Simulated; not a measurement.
# Au(100) / 1 layer Pd(100) / Au(100): conductance against the energy step, part 2 of 2

Wanted: the least effort in the energy step that serves for the transmission of Au(100) / 1 layer Pd(100) / Au(100).

unnamed code; plane-wave DFT, PBE, PAW files; ballistic transport by layer matching (Landauer), zero bias.

So far, transmission per spin nearest the Fermi level: step 2 (rung 1) 0.822; step 4 (rung 3) 0.824. Also lead conductance per cell (G₀): step 2 0.940.

### 5. Rung 4

This rung of a ladder sets the energy step to 0.0065 eV.

The input, input.yaml:

```yaml
crystal:
  lattice:
    - [2.8837582304, 0.0, 0.0]
    - [0.0, 2.8837582304, 0.0]
    - [0.0, 0.0, 20.1214358085]
  atoms:
    - { symbol: Au, position: [0.0, 0.0, 0.0506704646] }
    - { symbol: Au, position: [0.5, 0.5, 0.1520113937] }
    - { symbol: Au, position: [0.0, 0.0, 0.2533523228] }
    - { symbol: Au, position: [0.5, 0.5, 0.3546932519] }
    - { symbol: Pd, position: [0.0, 0.0, 0.4493295354] }
    - { symbol: Au, position: [0.5, 0.5, 0.543965819] }
    - { symbol: Au, position: [0.0, 0.0, 0.6453067481] }
    - { symbol: Au, position: [0.5, 0.5, 0.7466476772] }
    - { symbol: Au, position: [0.0, 0.0, 0.8479886063] }
    - { symbol: Au, position: [0.5, 0.5, 0.9493295354] }
kpoints:
  mp_grid: { grid: [11, 11, 2] }
hamiltonian:
  xc: pbe
scf:
  occupations: { method: fermi_dirac, width: 0.1 }
output:
  transmission:
    leads: [[0, 1]]
    kmesh: [16, 16]
    e_range: [-0.27, 0.27]
    de: 0.0065
```

The run is started by

```console
> dft run input.yaml --threads 4 --pin off --max-ram 8192MiB --backend cpu --events-out ev --progress --plain --runs-dir out
```

Numbers of over 12 decimals in the logs are rounded to 6 here.

Log:

```text
[...]
Crystal: 10 atoms, lattice volume = 167.331 Å³
Basis set: ecut = 420 eV, 3255 PW (Γ)
Bands: 114, of which v1, the nominal top of the filled ones, is band 95 counted from 1 (94 counted from 0)
Symmetry: 16 space group operations
[...]
k-points: 42 of 242
[...]
--- Transmission ---
  basis      : 69 plane waves across, 30 finite elements along
  points     : 45, standing for a mesh of 16 x 16
[...]
filled         : 24.4 meV over the level at which it is neutral
    channels       : 9.414062e-1 a spin
[...]
slowest decay  : 0.1227 /Å at (0.5000, 0.2500)
  junction   : crystal 0 to crystal 0, -0.70 to 17.38 Å
    transmission   : 8.235232e-1 a spin
[...]
resistance     : 1.6449e-4 Ω µm² beyond half of each lead's own
[key lines of the parts left out:]
SCF converged after 10 iterations
Free energy (F): -125316.851665 eV
Fermi energy:    20.663866 eV
```

It took 84 s on 4 threads of Arm Neoverse V1, shared host; peak memory 0.94 GiB.

Per spin. The transmission, zone mean by energy, zero at the Fermi level:

```
energy (eV)  transmission, zone mean
     -0.270                    0.730
     -0.257                    0.730
     -0.244                    0.728
     -0.225                    0.726
     -0.211                    0.729
     -0.199                    0.737
     -0.185                    0.747
     -0.166                    0.760
     -0.153                    0.768
     -0.140                    0.775
     -0.127                    0.782
     -0.107                    0.790
     -0.095                    0.795
     -0.082                    0.799
     -0.069                    0.804
     -0.049                    0.810
     -0.036                    0.813
     -0.023                    0.817
     -0.010                    0.820
      0.003                    0.824
      0.009                    0.825
      0.022                    0.828
      0.035                    0.831
      0.049                    0.834
      0.068                    0.838
      0.081                    0.840
      0.094                    0.843
      0.107                    0.845
      0.127                    0.849
      0.140                    0.851
      0.152                    0.854
      0.166                    0.856
      0.185                    0.859
      0.198                    0.861
      0.211                    0.863
      0.224                    0.865
      0.243                    0.867
      0.257                    0.869
      0.270                    0.870
```

The conductance of the junction is 7.7e14 S/m², 0 % under the 7.7e14 S/m² of the last finished run, within the error estimates, leads' steps apart, of 6.3 and 6.3 %.

### 6. The ladder

Times are for 4 threads of Arm Neoverse V1, shared host. The runs compared:

```
no.  rung (eV)  conductance of the junction (S/m²)  area resistance that the stack adds (contact term taken off, spin by spin) (fΩ m²)  time  memory (GiB)
  1     0.0065                             7.66e14                                                                              0.1645  84 s          0.94
  2      0.013                             7.66e14                                                                              0.1645  56 s          0.94
  3      0.026                             7.66e14                                                                              0.1645  40 s          0.94
  4      0.038                             7.66e14                                                                              0.1645  35 s          0.94
```

The runs together. Table of transmission, zone mean by energy, zero at the Fermi level:

```
energy (eV)  0.0065  0.013  0.026  0.038
    -0.2570   0.730  0.730  0.729  0.729
    -0.2375   0.727  0.727  0.728  0.727
    -0.2180   0.727  0.727  0.727  0.732
    -0.1985   0.737  0.737  0.738  0.739
    -0.1790   0.751  0.751  0.751  0.751
    -0.1595   0.764  0.764  0.764  0.764
    -0.1400   0.775  0.775  0.775  0.775
    -0.1205   0.785  0.784  0.784  0.784
    -0.1010   0.792  0.792  0.792  0.792
    -0.0815   0.799  0.799  0.799  0.799
    -0.0620   0.806  0.806  0.806  0.805
    -0.0425   0.812  0.811  0.811  0.812
    -0.0230   0.817  0.817  0.817  0.817
     0.0030   0.824  0.824  0.823  0.823
     0.0225   0.828  0.828  0.828  0.828
     0.0420   0.832  0.832  0.832  0.832
     0.0615   0.836  0.836  0.836  0.836
     0.0810   0.840  0.840  0.840  0.840
     0.1005   0.844  0.844  0.844  0.844
     0.1200   0.848  0.848  0.848  0.848
     0.1395   0.851  0.851  0.851  0.851
     0.1590   0.855  0.855  0.855  0.855
     0.1785   0.858  0.858  0.858  0.858
     0.1980   0.861  0.861  0.861  0.861
     0.2175   0.864  0.864  0.864  0.864
     0.2370   0.867  0.867  0.867  0.866
     0.2630   0.870  0.870      -      -
```

### 7. Outcome

- conductance, energy step 0.038: 0.7657×10¹⁵ S/m²
- conductance, energy step 0.026: 0.7656×10¹⁵ S/m²
- conductance, energy step 0.013: 0.7656×10¹⁵ S/m²
- conductance, energy step 0.0065: 0.7656×10¹⁵ S/m²

In words: Over the ladder the conductance spans 0.0078 %. Distance from the last rung (0.0065, 84 s): 0.038: 0.0078 % in 35 s; 0.026: 0 % in 40 s; 0.013: 0 % in 56 s. From 0.038 on, every rung lies within 2 % of the last, at 41 % of its time. The area resistance, a difference of two terms and so more sensitive, spans 0.164 to 0.164 fΩ m² over the rungs at advised settings. The last rung is a reference, not a proven limit, and errors from the settings that all rungs share don't show in this ladder. Spin-orbit coupling is left out, which matters for Au. Pd(100) is stretched by 4.8 % in plane to fit Au(100).

[Logs are printed without paths, hosts, clocks, repeated set-up lines and the standing remarks that a program may print on its own settings, such as how far it seeks lower states.]

[Hosts, paths, dates, database ids (printed as entryN), source tags and the programs' standing remarks are cut or masked in the printed files.]
